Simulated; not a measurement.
# Band gap of WSTe/WSTe (multilayer of trigonal-prismatic sheets) from density functionals to GW, part 2 of 2

Aim: the gap of WSTe/WSTe (multilayer of trigonal-prismatic sheets) at several levels of theory on one structure, with the time that each takes.

Density functionals, hybrids and G0W0, plane waves, PAW. Known limits of the many-body steps: not at the basis limit; model gap, bands may invert with spin-orbit coupling; coarse mesh for a sheet; no spin-orbit coupling.

So far. Step 3 (PBE+SOC on the 6×6×1 mesh): The gap stands −0.08 eV against PBE. Step 4 (HSE06 on the 6×6×1 mesh): The gap stands +0.27 eV against PBE.

In doubt: masses and optical values from hybrid runs of this build are listed as unsure (step 6), which bears on the screening that GW takes from such a start.

### Step 5. G0W0@PBE, 6×6×1 mesh, 489 empty bands, screening to 65 eV, PAW set soft_1 files

G0W0 replaces the xc potential by the self-energy, built once from these orbitals. Only a window of levels is corrected, while the sums run over the empty bands that the input names. This step takes PAW set soft_1 files.

This step: G0W0 on PBE, plane waves, PAW; PAW set soft_1.

input.yaml

```yaml
crystal:
  lattice:
    - [3.325074579, 0.0, 0.0]
    - [-1.6625372895, 2.8795990548, 0.0]
    - [0.0, 0.0, 43.0]
  atoms:
    - { symbol: W, position: [0.3333333333, 0.6666666667, 0.429670881] }
    - { symbol: S, position: [0.6666666667, 0.3333333333, 0.4642884591] }
    - { symbol: Te, position: [0.6666666667, 0.3333333333, 0.3850485606] }
    - { symbol: W, position: [0.6666666667, 0.3333333333, 0.5803298186] }
    - { symbol: S, position: [0.3333333333, 0.6666666667, 0.6149514394] }
    - { symbol: Te, position: [0.3333333333, 0.6666666667, 0.535655175] }
  periodic: [true, true, false]
kpoints:
  mp_grid: { grid: [6, 6, 1] }
hamiltonian:
  xc: pbe
  pseudopotentials: { kind: paw, paw: { folder: soft_1 } }
scf:
  occupations: { method: fixed }
  convergence: { dr2_threshold: 1.0e-10 }
gw:
  n_empty_bands: 489
  ecut_chi: 65.0
  qp_bands: [v2, c2]
  qp_kpoints: band_edges
  screening: { model: contour_deformation }
```

On the command line:

```bash
$ dft run input.yaml --threads 4 --pin off --max-ram 17510MiB --backend cpu --events-out ev --progress --plain --runs-dir out
```

Numbers of over 12 decimals in the logs are rounded to 6 here.

Output:

```text
[...]
Crystal: 6 atoms, lattice volume = 411.720 Å³
Basis set: ecut = 420 eV, 8171 PW (Γ)
Bands: 44, of which v1, the nominal top of the filled ones, is band 36 counted from 1 (35 counted from 0)
Symmetry: 6 space group operations
[...]
k-points: 7 of 36 (time reversal used)
[...]
1    38     -2.9217   -13.9462    -3.7607   -18.2074  0.7229    -2.4125    -2.4212  root
[...]
6    35     -5.8909   -17.7871     0.5784   -17.1685  0.7340    -5.9312    -5.9312  root
     6    36     -4.7368   -17.5940     0.5162   -17.0488  0.7355    -4.7659    -4.7658  root
     6    37     -4.1996   -15.2918    -3.6052   -19.4043  0.7279    -3.6859    -3.6924  root
     6    38     -3.2547   -13.1059    -3.7381   -17.2888  0.7372    -2.8037    -2.8099  root
[key lines of the parts left out:]
SCF converged after 19 iterations
Free energy (F): -36538.216396 eV
Fermi energy:    -4.407034 eV
```

It took 9 min on 4 threads of Arm Neoverse V2, shared host; peak memory 5.6 GiB.

Numbers from this step:

| Quantity | Value |
| --- | --- |
| bands summed | 525 |
| plane waves in the screening matrix | 489 |
| G0W0 gap on the mesh | 0.6198 eV |
| k of the valence top | 0, 0, 0 |
| k of the conduction bottom | 0.1667, 0.1667, 0 |
| starting gap on the mesh | 0.1542 eV |
| least direct G0W0 gap on the computed points | 1.073 eV |

The gap on the mesh goes from 0.15 eV to 0.62 eV, a correction of +0.47 eV. Between the two edge states, bare exchange in place of the xc potential would open the gap by 4.58 eV, and correlation takes back 4.11 eV. The start differs from the 0.13 eV found before because this mesh misses an edge.

### Step 6. G0W0@HSE06, 6×6×1 mesh, 227 empty bands, screening to 39 eV, PAW set soft_1 files

One-shot GW remembers its start. Another functional's orbitals and levels show by how much. Bands and cutoff are not those of the step before, so part of the change comes from them.

This step: G0W0 on HSE06, plane waves, PAW; PAW set soft_1.

input.yaml, as its differences from that of step 5:

```diff
@@ -16,3 +16,3 @@
 hamiltonian:
-  xc: pbe
+  xc: hse06
   pseudopotentials: { kind: paw, paw: { folder: soft_1 } }
@@ -20,6 +20,5 @@
   occupations: { method: fixed }
-  convergence: { dr2_threshold: 1.0e-10 }
 gw:
-  n_empty_bands: 489
-  ecut_chi: 65.0
+  n_empty_bands: 227
+  ecut_chi: 39
   qp_bands: [v2, c2]
```

Output:

```text
[...]
Crystal: 6 atoms, lattice volume = 411.720 Å³
Basis set: ecut = 420 eV, 8171 PW (Γ)
Bands: 44, of which v1, the nominal top of the filled ones, is band 36 counted from 1 (35 counted from 0)
Symmetry: 6 space group operations
[...]
k-points: 7 of 36 (time reversal used)
[...]
SCF iter  13: F=—  HF=-36538.215005 eV  |F-HF|=—  |Δ(HF+E_count)|=   1.07e-5  Δρ=1.27e-4  dr2=7.18e-5  ethr=8.22e-8  ⟨swp⟩=4.3  Hψ=1646  notcnv=0
[...]
1    37     -3.4098   -12.4890    -3.1255   -16.2270  0.7767    -2.7884    -2.7972  root
     1    38     -2.7717   -13.7234    -3.3258   -17.6967  0.7603    -2.1138    -2.1243  root
[...]
6    35     -6.3533   -17.6861     0.7889   -17.2982  0.7682    -5.9545    -5.9522  root
     6    36     -5.0097   -17.5310     0.7535   -17.1917  0.7684    -4.5978    -4.5955  root
     6    37     -4.1831   -15.1096    -3.1935   -18.9978  0.7636    -3.4789    -3.4885  root
     6    38     -3.1286   -12.7259    -3.3740   -16.6534  0.7708    -2.5686    -2.5751  root
[key lines of the parts left out:]
Free energy (F): -36549.922854 eV
Fermi energy:    -4.688853 eV
```

The job ended after 7.5 min (4 threads; peak memory 12 GiB; 28 min of CPU time).

Numbers from this step:

| Item | Value |
| --- | --- |
| bands summed | 263 |
| plane waves in the screening matrix | 241 |
| G0W0 gap on the mesh | 0.6528 eV |
| k of the valence top | 0, 0, 0 |
| k of the conduction bottom | 0.1667, 0.1667, 0 |
| starting gap on the mesh | 0.4513 eV |
| least direct G0W0 gap on the computed points | 1.107 eV |

Against the run with 6×6×1 mesh, 489 empty bands, screening to 65 eV, PAW set soft_1 files on PBE, the gap moves by +0.03 eV, while the start moved by +0.30 eV.

### Step 7. Gap and cost by level

Times are wall times on 4 threads of Arm Neoverse V2, shared host, good to a factor of about two. G0W0 rows are gaps on the mesh, lowered by the amount that the mesh misses the start's edges, a rough step that assumes the same correction there, and left as they are where G0W0 moved an edge. Each GW time includes its own self-consistent start, and the row with a band path holds that path's cost.

| level | mesh | empty bands, cutoff | gap (eV) | least direct gap (eV) | time |
| --- | --- | --- | --- | --- | --- |
| PBE | 6×6×1 | - | 0.13 | 0.56 | 11 s |
| PBE+SOC | 6×6×1 | - | 0.05 | 0.36 | 44 s |
| HSE06 | 6×6×1 | - | 0.40 | 0.83 | 2.6 min |
| G0W0@PBE | 6×6×1 | 489, 65 eV | 0.60 | - | 9 min |
| G0W0@HSE06 | 6×6×1 | 227, 39 eV | 0.60 | - | 7.5 min |

### Step 8. Summary of results

```
PBE              : 0.13 eV
PBE+SOC          : 0.05 eV
HSE06            : 0.40 eV
G0W0@PBE         : 0.60 eV (525 bands)
G0W0@HSE06       : 0.60 eV (263 bands)
how G0W0 is read : gap on the mesh, lowered by the amount that the mesh misses the start's edges, a rough step that assumes the same correction there
known limits     : not at the basis limit; model gap, bands may invert with spin-orbit coupling; coarse mesh for a sheet; no spin-orbit coupling
```

The lowest rung within 0.25 eV of G0W0@PBE is HSE06 (0.40 eV). Of the functionals, HSE06 lies nearest G0W0@PBE (−0.20 eV), at 0.29 times its time. The G0W0 values span 0.01 eV over their starting points, which themselves span 0.27 eV; the highest and lowest are at different counts of bands, so the spread is not like for like. Spin-orbit coupling changes the PBE gap by −0.08 eV; only rows marked SOC hold it. The G0W0 rows differ in bands and cutoff, so their differences hold a basis part of either sign. Bands and cutoff are finite, so the gap is not at the basis limit. The miss can reach some tenths of an eV and take either sign; the mesh is an error of its own. Mesh or cutoff lie under what a gap needs, so these runs test behaviour and cost; their gaps are not to be quoted. With atoms this heavy and so narrow a gap, spin-orbit coupling can invert the bands. These scalar-relativistic gaps are then model values, not to be set against experiment, and a spin-orbit change taken from DFT can't simply be added. The mesh in the plane is coarse for a sheet; gap and any exciton binding can still move on denser ones.

[Paths, hosts, dates, memory and timing lines, banners, echoed tables and standing remarks are left out of the program output.]

[Logs are printed without paths, hosts, clocks, repeated set-up lines and the standing remarks that a program may print on its own settings, such as how far it seeks lower states.]

[Runs of the session that timed out or met a known fault of the program may be left out.]

[Cells called generated may have been cut or substituted from an entry of the Crystallography Open Database or the Materials Project.]

[Hosts, paths, dates, database ids (printed as entryN), source tags and the programs' standing remarks are cut or masked in the printed files.]
